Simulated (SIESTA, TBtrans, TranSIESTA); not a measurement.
## Green-function transport: 11 atomic layers of GaAs(001), As-terminated, between Ag(100) leads (relaxed at zero bias, lead layers held)

Aim: how much does the transmission of 11 atomic layers of GaAs(001), As-terminated, between Ag(100) leads (relaxed at zero bias, lead layers held) hang on the level of theory, and what does each level cost? The current runs along the third cell vector; the first and last atoms are layers of the leads.

Program: SIESTA 5.4.2, TranSIESTA 5.4.2 and TBtrans 5.4.2. Level of theory: PBE, numerical atomic orbitals (DZP), PseudoDojo norm-conserving files converted to PSML; other levels are named step by step, in the first sound run; inputs show where later runs differ. Results are calculated unless marked as measured.

### Step 1. Starting point

The cell holds 37 atoms: 26 Ag, 6 As and 5 Ga. Its edges and angles: a = 4.150 Å, b = 4.150 Å, c = 42.525 Å, α = 90.0°, β = 90.0°, γ = 90.0°. Regions: left electrode layer, 8 atoms (8 Ag); scattering region, 21 atoms (10 Ag, 6 As and 5 Ga); right electrode layer, 8 atoms (8 Ag). The structure's axis is c.

### Step 2. Relaxation with the leads held

Contact distances set the coupling to the leads, so they are relaxed before any transport step; the lead layers are held so that they stay copies of the electrode cell.

Input file RELAX.fdf:

```
SystemLabel RELAX
NumberOfAtoms 37
NumberOfSpecies 3
%block ChemicalSpeciesLabel
  1 47 Ag
  2 33 As
  3 31 Ga
%endblock ChemicalSpeciesLabel
LatticeConstant 1.0 Ang
%block LatticeVectors
  4.150000 0.000000 0.000000
  0.000000 4.150000 0.000000
  0.000000 0.000000 42.524538
%endblock LatticeVectors
AtomicCoordinatesFormat Ang
%block AtomicCoordinatesAndAtomicSpecies
  0.000000 0.000000 1.037500 1
  2.075000 2.075000 1.037500 1
  2.075000 0.000000 3.112500 1
  0.000000 2.075000 3.112500 1
  0.000000 0.000000 5.187500 1
  2.075000 2.075000 5.187500 1
  2.075000 0.000000 7.262500 1
  0.000000 2.075000 7.262500 1
  0.000000 0.000000 9.337500 1
  2.075000 2.075000 9.337500 1
  2.075000 0.000000 11.412500 1
  0.000000 2.075000 11.412500 1
  0.000000 0.000000 13.171129 2
  2.075000 0.000000 14.581857 3
  2.075000 2.075000 15.992585 2
  0.000000 2.075000 17.403313 3
  0.000000 0.000000 18.814041 2
  2.075000 0.000000 20.224769 3
  2.075000 2.075000 21.635497 2
  0.000000 2.075000 23.046225 3
  0.000000 0.000000 24.456953 2
  2.075000 0.000000 25.867682 3
  2.075000 2.075000 27.278410 2
  2.075000 0.000000 29.037038 1
  0.000000 2.075000 29.037038 1
  0.000000 0.000000 31.112038 1
  2.075000 2.075000 31.112038 1
  2.075000 0.000000 33.187038 1
  0.000000 2.075000 33.187038 1
  0.000000 0.000000 35.262038 1
  2.075000 2.075000 35.262038 1
  2.075000 0.000000 37.337038 1
  0.000000 2.075000 37.337038 1
  0.000000 0.000000 39.412038 1
  2.075000 2.075000 39.412038 1
  2.075000 0.000000 41.487038 1
  0.000000 2.075000 41.487038 1
%endblock AtomicCoordinatesAndAtomicSpecies
XC.Functional GGA
XC.Authors PBE
PAO.BasisSize DZP
PAO.EnergyShift 0.01 Ry
PAO.SplitNorm 0.15
Mesh.Cutoff 250 Ry
ElectronicTemperature 800 K
Spin non-polarized
MaxSCFIterations 70
SCF.MustConverge true
SCF.DM.Tolerance 0.001
SCF.H.Tolerance 0.01 eV
SCF.Mixer.Method Pulay
SCF.Mixer.Weight 0.05
SCF.Mixer.History 10
WriteMullikenPop 1
%block kgrid.MonkhorstPack
  4 0 0 0.0
  0 4 0 0.0
  0 0 1 0.0
%endblock kgrid.MonkhorstPack
Diag.ParallelOverK true
MD.TypeOfRun Broyden
MD.Steps 16
MD.MaxForceTol 0.08 eV/Ang
MD.MaxDispl 0.15 Ang
Geometry.Must.Converge false
WriteForces true
WriteMDXmol true
%block Geometry.Constraints
  atom [1 -- 8]
  atom [30 -- 37]
%endblock Geometry.Constraints
```

On the command line:

```sh
OMP_NUM_THREADS=1 mpirun -n 4 siesta RELAX.fdf > relax.out
```

What it wrote:

```text
[set-up: chosen lines alone; mixer, timer, moment and ruler lines and repeats of a warning are left out throughout]
                           *  WELCOME TO SIESTA  *
reinit: Reading from file RELAX.fdf
reinit: System Label: RELAX
Semicore shell(s) with  8 electrons included in the valence for Ag
Semicore shell(s) with 10 electrons included in the valence for As
Semicore shell(s) with 10 electrons included in the valence for Ga
%block PAO.Basis                 # Define Basis set
# WARNING: This information might be incomplete!
Ag                    5                    # Species label, number of l-shells
 n=4   0   1                         # n, l, Nzeta
   2.481
   1.000
 n=5   0   2                         # n, l, Nzeta
   6.899      5.057
   1.000      1.000
 n=4   1   1                         # n, l, Nzeta
   2.799
   1.000
 n=5   1   1                         # n, l, Nzeta
   6.899
   1.000
 n=4   2   2                         # n, l, Nzeta
   4.369      2.859
   1.000      1.000
As                    4                    # Species label, number of l-shells
 n=4   0   2                         # n, l, Nzeta
   4.878      3.442
   1.000      1.000
 n=4   1   2                         # n, l, Nzeta
   6.330      4.543
   1.000      1.000
 n=3   2   1                         # n, l, Nzeta
   2.547
   1.000
 n=4   2   1                         # n, l, Nzeta
   6.330
   1.000
Ga                    4                    # Species label, number of l-shells
 n=4   0   2                         # n, l, Nzeta
   5.761      4.135
   1.000      1.000
 n=4   1   2                         # n, l, Nzeta
   7.969      5.866
   1.000      1.000
 n=3   2   1                         # n, l, Nzeta
   3.094
   1.000
 n=4   2   1                         # n, l, Nzeta
   7.969
   1.000
%endblock PAO.Basis
siesta: System type = bulk
initatomlists: Number of atoms, orbitals, and projectors:     37   692   666
redata: Spin configuration                          = none
redata: Mesh Cutoff                                 =   250.0000 Ry
redata: Max. number of SCF Iter                     =       70
Total number of electrons:   649.000000
siesta: k-grid: Number of k-points = 11
  [ 1 -- 8 ]
  [ 30 -- 37 ]
                        Begin Broyden opt. move =      0
Attempting to read DM from file... Failed...
InitMesh: MESH = 40 x 40 x 432 = 691200
InitMesh: Mesh cutoff (required, used) =   250.000   256.759 Ry
[...]
iscf     Eharris(eV)        E_KS(eV)     FreeEng(eV)     dDmax    Ef(eV) dHmax(eV)
   scf:    1  -133258.297581  -136000.300789  -136000.528996  1.268661 -1.137671241.545508
   scf:    2   -24669.325522  -103657.515884  -103657.843133  7.036177 -1.309229**********
   scf:    3  -134561.193268  -137181.724411  -137181.902655  7.247340 -1.759540 82.115583
   scf:    4  -137312.732574  -137288.351383  -137288.500767  0.134015 -1.834364 11.909722
   scf:    5  -137357.303525  -137325.631576  -137325.763540  0.261082 -2.097030  8.001253
   scf:    6  -137368.819212  -137351.158258  -137351.291346  0.304934 -2.382658  6.433110
   scf:    7  -137354.081344  -137352.862626  -137352.995762  0.033382 -2.415247  4.436597
   scf:    8  -137354.245906  -137355.639510  -137355.783176  0.171632 -2.622034  7.337929
   scf:    9  -137355.846274  -137355.743871  -137355.887336  0.001121 -2.622486  7.052450
   scf:   10  -137356.909126  -137357.034029  -137357.178689  0.027300 -2.651282  1.461806
   scf:   11  -137353.828364  -137355.905341  -137356.055083  0.025334 -2.686019  7.090711
   scf:   12  -137357.200232  -137356.643845  -137356.792065  0.006662 -2.694665  4.308217
[... 46 or more further cycles, with the geometry moves between them ...]
   scf:   10  -137357.210122  -137357.210106  -137357.352183  0.000094 -2.719802  0.008093
SCF Convergence by DM+H criterion
max |DM_out - DM_in|         :     0.0000944765
max |H_out - H_in|      (eV) :     0.0080926826
SCF cycle converged after 10 iterations
[...]
siesta: E_KS(eV) =          -137357.2101
[...]
Max    0.134423    constrained
[...]
Begin Broyden opt. move =      4
[...]
InitMesh: MESH = 40 x 40 x 432 = 691200
InitMesh: Mesh cutoff (required, used) =   250.000   256.759 Ry
[...]
iscf     Eharris(eV)        E_KS(eV)     FreeEng(eV)     dDmax    Ef(eV) dHmax(eV)
   scf:    1  -137343.025663  -137352.551531  -137352.702897  0.032126 -2.702329 15.248465
   scf:    2   105780.316662   -56498.440143   -56498.750795 25.392700 -1.614248**********
   scf:    3  -137493.702126  -137356.427375  -137356.570175 25.386203 -2.707877  6.147719
   scf:    4  -137356.873458  -137356.685267  -137356.827652  0.003944 -2.709391  5.116121
   scf:    5  -137357.357829  -137357.092649  -137357.234287  0.005204 -2.713205  2.542345
   scf:    6  -137357.263421  -137357.203005  -137357.344381  0.002452 -2.716077  0.953301
   scf:    7  -137357.226309  -137357.217334  -137357.358721  0.000675 -2.717432  0.420918
   scf:    8  -137357.222089  -137357.220937  -137357.362377  0.000737 -2.718434  0.075461
   scf:    9  -137357.220442  -137357.220963  -137357.362461  0.000856 -2.718917  0.087329
   scf:   10  -137357.221243  -137357.221163  -137357.362649  0.000456 -2.718823  0.014691
mix: Pulay -- inversion failed, > SVD [rank/size] 3 / 9
   scf:   11  -137357.221164  -137357.221166  -137357.362656  0.000051 -2.718826  0.006857
SCF Convergence by DM+H criterion
max |DM_out - DM_in|         :     0.0000513378
max |H_out - H_in|      (eV) :     0.0068571879
SCF cycle converged after 11 iterations
[...]
siesta: E_KS(eV) =          -137357.2212
[...]
Max    0.074690    constrained
[...]
outcoor: Relaxed atomic coordinates (Ang):
[...]
siesta: Final energy (eV):
siesta:  Band Struct. =  -19514.105558
siesta:       Kinetic =   58477.661743
siesta:       Hartree =  163875.160700
siesta:         Edftu =       0.000000
siesta:       Eso     =       0.000000
siesta:    Ext. field =       0.000000
siesta:         Exch. =  -21865.293744
siesta:         Corr. =   -1243.477176
siesta:     Bulk bias =       0.000000
siesta:   Exch.-corr. =  -23108.770921
siesta:  Ion-electron = -387576.831912
siesta:       Ion-ion =   50975.559224
siesta:       Ekinion =       0.000000
siesta: D3 dispersion =       0.000000
siesta:         Total = -137357.221166
siesta:         Fermi =      -2.718826
[...]
WARNING: BASIS_ENTHALPY and BASIS_HARRIS_ENTHALPY files are deprecated. They will be removed in future releases.
[...]
Job completed
Job completed
```

The job ended after 6.1 min (4 MPI ranks of Arm Neoverse V2, shared host; peak memory 1.4 GiB).

The steps of the relaxation:

```
step  energy less that of the first step (eV)
   1                                   0.0000
   2                                  -0.0204
   3                                  -0.1056
   4                                  -0.1210
```

The atoms that moved most (Å):

```
atom     dx     dy      dz  length
Ag24  0.000  0.000   0.147   0.147
Ag11  0.000  0.000  -0.146   0.146
Ag12  0.000  0.000   0.083   0.083
Ag25  0.000  0.000  -0.082   0.082
Ga22  0.000  0.000  -0.039   0.039
Ga14  0.000  0.000   0.039   0.039
As15  0.000  0.000   0.030   0.030
As21  0.000  0.000  -0.029   0.029
```

The relaxed structure:

```xyz
37
Lattice="4.1500 0.0000 0.0000 0.0000 4.1500 0.0000 0.0000 0.0000 42.5245" Properties=species:S:1:pos:R:3 pbc="T T T"
Ag    0.0000    0.0000    1.0375
Ag    2.0750    2.0750    1.0375
Ag    2.0750    0.0000    3.1125
Ag    0.0000    2.0750    3.1125
Ag    0.0000    0.0000    5.1875
Ag    2.0750    2.0750    5.1875
Ag    2.0750    0.0000    7.2625
Ag    0.0000    2.0750    7.2625
Ag    0.0000    0.0000    9.3346
Ag    2.0750    2.0750    9.3186
Ag    2.0750    0.0000   11.2665
Ag    0.0000    2.0750   11.4951
As    0.0000    0.0000   13.1752
Ga    2.0750    0.0000   14.6206
As    2.0750    2.0750   16.0221
Ga    0.0000    2.0750   17.4183
As    0.0000    0.0000   18.8201
Ga    2.0750    0.0000   20.2248
As    2.0750    2.0750   21.6297
Ga    0.0000    2.0750   23.0314
As    0.0000    0.0000   24.4275
Ga    2.0750    0.0000   25.8287
As    2.0750    2.0750   27.2744
Ag    2.0750    0.0000   29.1839
Ag    0.0000    2.0750   28.9551
Ag    0.0000    0.0000   31.1330
Ag    2.0750    2.0750   31.1160
Ag    2.0750    0.0000   33.1946
Ag    0.0000    2.0750   33.1946
Ag    0.0000    0.0000   35.2620
Ag    2.0750    2.0750   35.2620
Ag    2.0750    0.0000   37.3370
Ag    0.0000    2.0750   37.3370
Ag    0.0000    0.0000   39.4120
Ag    2.0750    2.0750   39.4120
Ag    2.0750    0.0000   41.4870
Ag    0.0000    2.0750   41.4870
```

This step gave:

```yaml
free_energy: -137357.3627 eV
fermi_energy: -2.719 eV
orbitals: 692
largest_force_component_on_a_free_atom: 0.07469 eV/Å
geometry_steps: 5
```

The path lists 4 of the run's 5 geometries; the energy of the last one is missing from the table. From the first geometry to the last the energy changes by -0.132 eV.

### Step 3. The electrode

This step: PBE, numerical atomic orbitals (DZP), PseudoDojo norm-conserving files converted to PSML; periodic bulk run (SIESTA 5.4.2).

System of this step: principal layer of the lead. The structure is cubic, space group Fm-3m (No. 225). The conventional cell has a = 4.150 Å, b = 4.150 Å, c = 4.150 Å, α = 90.00°, β = 90.00°, γ = 90.00°. Nearest to Ag lie 12 Ag at 2.93 Å.

First the electrode alone: a periodic run of one principal layer, saved for the self-energies. Its Fermi level is the reference for all that follows.

Input file ELEC.fdf:

```
SystemLabel ELEC
NumberOfAtoms 8
NumberOfSpecies 3
%block ChemicalSpeciesLabel
  1 47 Ag
  2 33 As
  3 31 Ga
%endblock ChemicalSpeciesLabel
LatticeConstant 1.0 Ang
%block LatticeVectors
  4.150000 0.000000 0.000000
  0.000000 4.150000 0.000000
  0.000000 0.000000 8.300000
%endblock LatticeVectors
AtomicCoordinatesFormat Ang
%block AtomicCoordinatesAndAtomicSpecies
  0.000000 0.000000 1.037500 1
  2.075000 2.075000 1.037500 1
  2.075000 0.000000 3.112500 1
  0.000000 2.075000 3.112500 1
  0.000000 0.000000 5.187500 1
  2.075000 2.075000 5.187500 1
  2.075000 0.000000 7.262500 1
  0.000000 2.075000 7.262500 1
%endblock AtomicCoordinatesAndAtomicSpecies
XC.Functional GGA
XC.Authors PBE
PAO.BasisSize DZP
PAO.EnergyShift 0.01 Ry
PAO.SplitNorm 0.15
Mesh.Cutoff 300 Ry
ElectronicTemperature 300 K
Spin non-polarized
MaxSCFIterations 200
SCF.MustConverge true
SCF.DM.Tolerance 0.0001
SCF.H.Tolerance 0.001 eV
SCF.Mixer.Method Pulay
SCF.Mixer.Weight 0.05
SCF.Mixer.History 10
WriteMullikenPop 1
%block kgrid.MonkhorstPack
  6 0 0 0.0
  0 6 0 0.0
  0 0 12 0.0
%endblock kgrid.MonkhorstPack
Diag.ParallelOverK true
TS.HS.Save true
TS.DE.Save true
```

On the command line:

```sh
OMP_NUM_THREADS=1 mpirun -n 4 siesta ELEC.fdf > dzp.lead.out
```

What it wrote:

```text
[set-up: chosen lines alone; mixer, timer, moment and ruler lines and repeats of a warning are left out throughout]
                           *  WELCOME TO SIESTA  *
reinit: Reading from file ELEC.fdf
reinit: System Label: ELEC
Semicore shell(s) with  8 electrons included in the valence for Ag
Semicore shell(s) with 10 electrons included in the valence for As
Semicore shell(s) with 10 electrons included in the valence for Ga
%block PAO.Basis                 # Define Basis set
# WARNING: This information might be incomplete!
Ag                    5                    # Species label, number of l-shells
 n=4   0   1                         # n, l, Nzeta
   2.481
   1.000
 n=5   0   2                         # n, l, Nzeta
   6.899      5.057
   1.000      1.000
 n=4   1   1                         # n, l, Nzeta
   2.799
   1.000
 n=5   1   1                         # n, l, Nzeta
   6.899
   1.000
 n=4   2   2                         # n, l, Nzeta
   4.369      2.859
   1.000      1.000
As                    4                    # Species label, number of l-shells
 n=4   0   2                         # n, l, Nzeta
   4.878      3.442
   1.000      1.000
 n=4   1   2                         # n, l, Nzeta
   6.330      4.543
   1.000      1.000
 n=3   2   1                         # n, l, Nzeta
   2.547
   1.000
 n=4   2   1                         # n, l, Nzeta
   6.330
   1.000
Ga                    4                    # Species label, number of l-shells
 n=4   0   2                         # n, l, Nzeta
   5.761      4.135
   1.000      1.000
 n=4   1   2                         # n, l, Nzeta
   7.969      5.866
   1.000      1.000
 n=3   2   1                         # n, l, Nzeta
   3.094
   1.000
 n=4   2   1                         # n, l, Nzeta
   7.969
   1.000
%endblock PAO.Basis
siesta: System type = bulk
initatomlists: Number of atoms, orbitals, and projectors:      8   152   144
redata: Spin configuration                          = none
redata: Mesh Cutoff                                 =   300.0000 Ry
redata: Max. number of SCF Iter                     =      200
Total number of electrons:   152.000000
siesta: k-grid: Number of k-points = 240
Attempting to read DM from file... Failed...
InitMesh: MESH = 48 x 48 x 90 = 207360
InitMesh: Mesh cutoff (required, used) =   300.000   324.961 Ry
[...]
iscf     Eharris(eV)        E_KS(eV)     FreeEng(eV)     dDmax    Ef(eV) dHmax(eV)
   scf:    1   -33626.765966   -33702.367965   -33702.377704  1.337438 -0.231572 13.179161
   scf:    2   -33720.193649   -33711.501987   -33711.512047  0.179377 -0.526206 11.363731
   scf:    3   -33748.043763   -33737.054961   -33737.061455  0.850529 -1.933627  0.555335
   scf:    4   -33736.408120   -33736.864621   -33736.870431  0.087527 -2.103785  1.002022
   scf:    5   -33737.217442   -33737.090571   -33737.097038  0.108393 -2.141066  0.178286
   scf:    6   -33737.091818   -33737.094392   -33737.100808  0.011917 -2.100508  0.074583
   scf:    7   -33737.095800   -33737.095522   -33737.101974  0.007305 -2.106330  0.007786
mix: Pulay -- inversion failed, > SVD [rank/size] 3 / 6
   scf:    8   -33737.095524   -33737.095523   -33737.101975  0.000057 -2.106058  0.007202
   scf:    9   -33737.095532   -33737.095528   -33737.101979  0.000145 -2.106015  0.005878
   scf:   10   -33737.095534   -33737.095531   -33737.101982  0.000119 -2.105980  0.004802
   scf:   11   -33737.095535   -33737.095533   -33737.101983  0.000097 -2.105953  0.003923
   scf:   12   -33737.095536   -33737.095535   -33737.101985  0.000100 -2.105977  0.003268
   scf:   13   -33737.095541   -33737.095539   -33737.101987  0.000335 -2.105829  0.000022
   scf:   14   -33737.095539   -33737.095539   -33737.101987  0.000000 -2.105829  0.000021
SCF Convergence by DM+H criterion
max |DM_out - DM_in|         :     0.0000002941
max |H_out - H_in|      (eV) :     0.0000211428
SCF cycle converged after 14 iterations
[...]
siesta: E_KS(eV) =           -33737.0955
[...]
Max    0.000479    constrained
[...]
siesta: Final energy (eV):
siesta:  Band Struct. =   -4818.943454
siesta:       Kinetic =   11528.622797
siesta:       Hartree =    7948.866836
siesta:         Edftu =       0.000000
siesta:       Eso     =       0.000000
siesta:    Ext. field =       0.000000
siesta:         Exch. =   -4763.548441
siesta:         Corr. =    -275.729129
siesta:     Bulk bias =       0.000000
siesta:   Exch.-corr. =   -5039.277570
siesta:  Ion-electron =  -28027.602796
siesta:       Ion-ion =  -20147.704805
siesta:       Ekinion =       0.000000
siesta: D3 dispersion =       0.000000
siesta:         Total =  -33737.095539
siesta:         Fermi =      -2.105829
[...]
WARNING: BASIS_ENTHALPY and BASIS_HARRIS_ENTHALPY files are deprecated. They will be removed in future releases.
[...]
Mulliken Atomic Populations:
Atom #   charge [q] valence [e]  Species
     1    -0.000000   19.000000  Ag
     2     0.000000   19.000000  Ag
     3    -0.000000   19.000000  Ag
     4     0.000000   19.000000  Ag
     5    -0.000000   19.000000  Ag
     6     0.000000   19.000000  Ag
     7    -0.000000   19.000000  Ag
     8     0.000000   19.000000  Ag
--------------------
 Total    -0.000000
[...]
Job completed
Job completed
```

Wall time 22 s (4 MPI ranks); peak memory 0.83 GiB.

This step gave:

```
free energy                                    : -33737.1020 eV
Fermi energy                                   : -2.106 eV
orbitals                                       : 152
largest coupling past the next principal layer : 0 eV
```

SIESTA lists orbital radii in bohr. The longest on the lead's atoms, 6.90 bohr, is 3.65 Å, so two such orbitals overlap up to 7.30 Å; the nearest atoms of layers two apart are 10.58 Å apart. The projectors of the pseudopotentials let the Hamiltonian reach a little farther than the overlap.

A principal layer may touch only the next one. The stored Hamiltonian has no element past the next layer.

(Part 1 of 5 ends here.)

[Logs are printed without paths, hosts, clocks, repeated set-up lines and the standing remarks that a program may print on its own settings, such as how far it seeks lower states.]

[Hosts, paths, dates, database ids (printed as entryN), source tags and the programs' standing remarks are cut or masked in the printed files.]

[The hand estimate by Mott's formula is printed only where it lies within 25 % of the full integral.]
